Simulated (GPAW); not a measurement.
# Near-edge structure at the Ga K edge of zinc-blende (GaAs)₁₋ₓ(GaP)ₓ at x = 1

Aim: the Ga K edge in zinc-blende (GaAs)₁₋ₓ(GaP)ₓ at x = 1, one member of a composition series.

Main program and level: GPAW 26.7.0; X-ray absorption from dipole matrix elements to empty bands, plane-wave PAW PBE.

## Step 1: The structure

The structure is cubic, space group F-43m (No. 216). Conventional cell: a = 5.451 Å, b = 5.451 Å, c = 5.451 Å, α = 90.00°, β = 90.00°, γ = 90.00°. Ga has 4 P at 2.36 Å nearest. Nearest to P lie 4 Ga at 2.36 Å. 16-atom zinc-blende cell, 8 of 8 As sites taken by P at random, lattice constants typed for the ends and interpolated (Vegard). Farther neighbours are not listed.

Structure file:

```xyz
16
Lattice="0.0000 5.4510 5.4510 5.4510 0.0000 5.4510 5.4510 5.4510 0.0000" Properties=species:S:1:pos:R:3 pbc="T T T"
Ga    0.0000    0.0000    0.0000
P     1.3627    1.3627    1.3627
Ga    2.7255    2.7255    0.0000
P     4.0882    4.0882    1.3627
Ga    2.7255    0.0000    2.7255
P     4.0882    1.3627    4.0882
Ga    5.4510    2.7255    2.7255
P     6.8137    4.0882    4.0882
Ga    0.0000    2.7255    2.7255
P     1.3627    4.0882    4.0882
Ga    2.7255    5.4510    2.7255
P     4.0882    6.8137    4.0882
Ga    2.7255    2.7255    5.4510
P     4.0882    4.0882    6.8137
Ga    5.4510    5.4510    5.4510
P     6.8137    6.8137    6.8137
```

## Step 2: The field without a hole

A plain self-consistent run shows whether there is a gap, which decides the set-up of the core-hole run.

scf.py reads:

```python
import numpy as np
from ase import Atoms
from ase.parallel import parprint, paropen
from gpaw import GPAW, PW, FermiDirac, Mixer, MixerDif, setup_paths
from gpaw.test import gen
setup_paths.insert(0, '.')
gen('Ga', name='nch1s', xcname='PBE', corehole=(1, 0, 0), write_xml=True)
from gpaw.mpi import world
world.barrier()

atoms = Atoms('GaPGaPGaPGaPGaPGaPGaPGaP',
    cell=[[0, 5.451, 5.451],
     [5.451, 0, 5.451],
     [5.451, 5.451, 0]],
    scaled_positions=[[0, 0, 0],
     [0.125, 0.125, 0.125],
     [0, 0, 0.5],
     [0.125, 0.125, 0.625],
     [0, 0.5, 0],
     [0.125, 0.625, 0.125],
     [0, 0.5, 0.5],
     [0.125, 0.625, 0.625],
     [0.5, 0, 0],
     [0.625, 0.125, 0.125],
     [0.5, 0, 0.5],
     [0.625, 0.125, 0.625],
     [0.5, 0.5, 0],
     [0.625, 0.625, 0.125],
     [0.5, 0.5, 0.5],
     [0.625, 0.625, 0.625]],
    pbc=True)
atoms.calc = calc = GPAW(legacy_gpaw=True, mode=PW(400, force_complex_dtype=True), xc='PBE', setups={0: 'nch1s'},
    kpts={'size': (4, 4, 4), 'gamma': True}, occupations=FermiDirac(0.05),
    charge=0, mixer=Mixer(0.1, 5, 50), maxiter=150,
    convergence={'density': 0.0001, 'eigenstates': 1e-6}, txt='scf.txt')
energy = atoms.get_potential_energy() + calc.get_reference_energy()
ef = calc.get_fermi_level()
out = dict(energy=energy, fermi=ef, forces=atoms.get_forces().tolist())
parprint(f'all-electron energy {energy:.4f} eV, Fermi level {ef:.4f} eV')
ev = np.array([[calc.get_eigenvalues(k, s) for k in range(len(calc.get_ibz_k_points()))] for s in range(calc.get_number_of_spins())])
out['homo'], out['lumo'], out['counts'] = ev[ev < ef].max(), ev[ev > ef].min(), sorted(set((ev < ef).sum((0, 2)).tolist()))
out['filled'] = (ev[:, 0] < ef).sum(1).tolist()
import json
with paropen('out.json', 'w') as f:
    json.dump(out, f)
```

Launch:

```console
$ OMP_NUM_THREADS=1 mpirun -n 4 gpaw python scf.py
```

Numbers of over 12 decimals in the logs are rounded to 6 here.

Log:

```text
Input parameters:
  convergence: {density: 0.0001,
                eigenstates: 1e-06}
  kpts: {gamma: True,
         size: (4, 4, 4)}
  maxiter: 150
  mixer: {backend: pulay,
          beta: 0.1,
          method: separate,
          nmaxold: 5,
          weight: 50}
  mode: {ecut: 400.0,
         force_complex_dtype: True,
         name: pw}
  occupations: {fixmagmom: False,
                name: fermi-dirac,
                width: 0.05}
  setups: {0: nch1s}
  xc: PBE

Initialize ...

[... PAW data sets ...]

Reference energy: -497500.682239  # eV

Spin-paired calculation

[... convergence settings ...]
Symmetries present (total): 24
  [... symmetry matrices ...]

64 k-points: 4 x 4 x 4 Monkhorst-Pack grid + [1/8,1/8,1/8]
8 k-points in the irreducible part of the Brillouin zone
       k-points in crystal coordinates                weights
   0:     0.00000000    0.00000000    0.00000000          1/64
   1:     0.25000000    0.25000000    0.00000000          6/64
   2:     0.25000000    0.25000000    0.25000000          8/64
   3:     0.50000000    0.25000000   -0.25000000          6/64
   4:     0.50000000    0.25000000    0.25000000         12/64
   5:     0.50000000    0.50000000    0.00000000          3/64
   6:     0.50000000    0.50000000    0.25000000         24/64
   7:     0.50000000    0.50000000    0.50000000          4/64

Wave functions: Plane wave expansion
  Cutoff energy: 400.000 eV
  Number of coefficients (min, max): 5862, 5961
  Pulay-stress correction: 0.000000 eV/Ang^3 (de/decut=0.000000)
  Using FFTW library
  Wavefunction extrapolation:
    Improved wavefunction reuse through dual PAW basis

Occupation numbers: Fermi-Dirac:
  width: 0.0500  # eV

Eigensolver
   Davidson(niter=2)

Densities:
  Coarse grid: 36*36*36 grid
  Fine grid: 72*72*72 grid
  Total Charge: 0.000000

Density mixing:
  Method: separate
  Backend: pulay
  Linear mixing parameter: 0.1
  old densities: 5
  Width of damping distribution: 1.1
  Damping of long wavelength oscillations: 50

[... Hamiltonian set-up ...]
Number of atoms: 16
Number of atomic orbitals: 64
Number of bands in calculation: 43
Number of valence electrons: 64
Bands to converge: occupied

... initialized

Initializing position-dependent things.

Density initialized from atomic densities
Creating initial wave functions:
  43 bands from LCAO basis set

                             P
                    P
                        Ga
                      P
                Ga
             P    Ga       P

         Ga       P    Ga
                    P
              Ga
            P
                Ga
       Ga

Atomic positions and initial magnetic moments

Positions:
   0 Ga     0.000000    0.000000    0.000000    ( 0.0000,  0.0000,  0.0000)
   1 P      1.362750    1.362750    1.362750    ( 0.0000,  0.0000,  0.0000)
   2 Ga     2.725500    2.725500    0.000000    ( 0.0000,  0.0000,  0.0000)
   3 P      4.088250    4.088250    1.362750    ( 0.0000,  0.0000,  0.0000)
   4 Ga     2.725500    0.000000    2.725500    ( 0.0000,  0.0000,  0.0000)
   5 P      4.088250    1.362750    4.088250    ( 0.0000,  0.0000,  0.0000)
   6 Ga     5.451000    2.725500    2.725500    ( 0.0000,  0.0000,  0.0000)
[...]
13 P      4.088250    4.088250    6.813750    ( 0.0000,  0.0000,  0.0000)
  14 Ga     5.451000    5.451000    5.451000    ( 0.0000,  0.0000,  0.0000)
  15 P      6.813750    6.813750    6.813750    ( 0.0000,  0.0000,  0.0000)

Unit cell:
           periodic     x           y           z      points  spacing
  1. axis:    yes    0.000000    5.451000    5.451000    36     0.1748
  2. axis:    yes    5.451000    0.000000    5.451000    36     0.1748
  3. axis:    yes    5.451000    5.451000    0.000000    36     0.1748

  Lengths:   7.708878   7.708878   7.708878
  Angles:   60.000000  60.000000  60.000000

Effective grid spacing dv^(1/3) = 0.1908

iter:   1   -73.641346
iter:   2   -73.178932   -1.59  -0.81
iter:   3   -72.351828   -1.42  -0.87
iter:   4   -72.306276   -2.86  -1.31
iter:   5   -72.339552   -2.26  -1.40
iter:   6   -72.295513   -2.92  -1.78
iter:   7   -72.310022   -3.31  -2.22
iter:   8   -72.290178c  -3.44  -1.98
iter:   9   -72.290501c  -4.41  -3.28
iter:  10   -72.290545c  -5.46  -2.96
iter:  11   -72.290372c  -5.98  -2.94
iter:  12   -72.290311c  -5.83  -3.20
iter:  13   -72.290312c  -6.93c -3.83
iter:  14   -72.290311c  -7.13c -3.91
iter:  15   -72.290311c  -7.85c -4.05c

Converged after 15 iterations.

Dipole moment: (-24.193826, -24.193826, -24.193826) |e|*Ang

Energy contributions relative to reference atoms: (reference = -497500.682239)

Kinetic:       +196.494433
Potential:     -172.470325
External:        +0.000000
XC:             -96.412795
Entropy (-ST):   -0.000000
Local:           +0.098376
SIC:             +0.000000
--------------------------
Free energy:    -72.290311
Extrapolated:   -72.290311

Showing only first 2 kpts
 Kpt  Band  Eigenvalues  Occupancy
  0    30      4.95068    2.00000
  0    31      4.95068    2.00000
  0    32      6.61982    0.00000
  0    33      6.61982    0.00000

  1    30      4.30459    2.00000
  1    31      4.30459    2.00000
  1    32      6.62120    0.00000
  1    33      7.50226    0.00000

Fermi level: 5.75514

Gap: 1.669 eV
Transition (v -> c):
  (s=0, k=0, n=31, [0.00, 0.00, 0.00]) -> (s=0, k=0, n=32, [0.00, 0.00, 0.00])
No difference between direct/indirect transitions

Forces in eV/Ang:
  0 Ga   -0.00000   -0.00000   -0.00000
  1 P     0.00011    0.00011    0.00011
  2 Ga   -0.00000    0.00000    0.00003
  3 P    -0.00011   -0.00011    0.00011
  4 Ga   -0.00000    0.00003   -0.00000
  5 P    -0.00011    0.00011   -0.00011
  6 Ga   -0.00003   -0.00000   -0.00000
[...]
13 P    -0.00005   -0.00005    0.00005
 14 Ga    0.00000   -0.00000    0.00000
 15 P     0.00005    0.00005    0.00005
Scalar-relativistic atomic PBE calculation for Ga (Gallium, Z=31)
Core hole in 1s state (1s occupation: 2.0)
600 radial gridpoints.
|------------------------------------------------|
|------------------------------------------------|
[... the atom generator's iteration count ...]

Energy contributions:
-------------------------
Kinetic:    +1975.818718
XC:           -75.460039
Potential:  -3843.834555
-------------------------
Total:      -1943.475875

state      eigenvalue         ekin         rmax
-----------------------------------------------
1s^2.0 :  -375.738345   483.145156        0.032
2s^2.0 :   -46.372143    92.242833        0.182
2p^6.0 :   -40.383279    89.841965        0.146
3s^2.0 :    -5.441135    20.702678        0.565
3p^6.0 :    -3.633356    18.380252        0.567
3d^10.0:    -0.703962    12.956549        0.533
4s^2.0 :    -0.328732     1.921093        1.895
4p^1.0 :    -0.094810     0.896399        2.539
-----------------------------------------------
(units: Bohr and Hartree)

Generating PAW setup
Kinetic energy of the core from tauc = 1991.443120
Cutoffs:
rc(s)=2.200
rc(p)=2.200
rc(d)=2.200
rc(vbar)=1.980
rc(comp)=2.200
rc(nct)=2.200

Kinetic energy of the core states: 1971.080133
Charge: 0.0
Core electrons: 28.0
Valence electrons: 3.0
Pseudo-core charge: 1.922205
Shape function alpha=2.066
Pseudo-electron charge 5.203998
state    eigenvalue         norm
--------------------------------
4s(2) :    -0.328732     1.135119
*s    :     0.671268
4p(1) :    -0.094810     1.011555
*p    :     0.905190
*d    :     0.000000
--------------------------------

Diagonalizing with gridspacing h=0.050

state   all-electron     PAW
-------------------------------
4s:      -0.328732    -0.328886
4p:      -0.094810    -0.094897
*d:                    0.028969
*f:                    0.063419
-------------------------------
all-electron energy -497572.9726 eV, Fermi level 5.7551 eV
```

Wall time 21 s (4 MPI ranks of AMD EPYC 7B13 (Zen 3), shared host); peak memory 0.28 GiB.

The mesh shows a gap of 1.67 eV. The excited electron is kept all the same, so that all members of the series, with or without a gap, are treated alike.

## Step 3: Reference energy of the cell

The photon energy needs a difference of total energies, so the cell and mesh of the coming hole run are first run without a hole.

Changes to scf.py since step 2:

```diff
@@ -32,3 +32,3 @@
 atoms.calc = calc = GPAW(legacy_gpaw=True, mode=PW(400, force_complex_dtype=True), xc='PBE', setups={0: 'nch1s'},
-    kpts={'size': (4, 4, 4), 'gamma': True}, occupations=FermiDirac(0.05),
+    kpts={'size': (3, 3, 3), 'gamma': True}, occupations=FermiDirac(0.02),
     charge=0, mixer=Mixer(0.1, 5, 50), maxiter=150,
```

Log:

```text
Input parameters:
  convergence: {density: 0.0001,
                eigenstates: 1e-06}
  kpts: {gamma: True,
         size: (3, 3, 3)}
  maxiter: 150
  mixer: {backend: pulay,
          beta: 0.1,
          method: separate,
          nmaxold: 5,
          weight: 50}
  mode: {ecut: 400.0,
         force_complex_dtype: True,
         name: pw}
  occupations: {fixmagmom: False,
                name: fermi-dirac,
[...]
4s(2) :    -0.328732     1.135119
*s    :     0.671268
4p(1) :    -0.094810     1.011555
*p    :     0.905190
*d    :     0.000000
--------------------------------

Diagonalizing with gridspacing h=0.050

state   all-electron     PAW
-------------------------------
4s:      -0.328732    -0.328886
4p:      -0.094810    -0.094897
*d:                    0.028969
*f:                    0.063419
-------------------------------
all-electron energy -497572.8638 eV, Fermi level 5.4257 eV
[key lines of the parts left out:]
Converged after 15 iterations.
Dipole moment: (-24.161494, -24.161494, -24.161494) |e|*Ang
Free energy:    -72.181582
Fermi level: 5.42568
```

Elapsed: 15 s, on 4 MPI ranks; peak memory 0.28 GiB; 61 s of CPU time.

Reference energy: -497572.864 eV with the cores included.

[end of part 1 of 2]

[Banner, clock and machine lines of the logs are left out without a mark of their own.]

[Logs are printed without paths, hosts, clocks, repeated set-up lines and the standing remarks that a program may print on its own settings, such as how far it seeks lower states.]

[Hosts, paths, dates, database ids (printed as entryN), source tags and the programs' standing remarks are cut or masked in the printed files.]

[Lists of maxima count a maximum above −3 eV only where it reaches 4 % of the highest in the window and stands out from its surroundings by 2 % of it (1.5 % where it reaches 55 %); shoulders and weaker maxima are passed over, and of the rest the first, up to two pre-edge ones and the few strongest are named.]
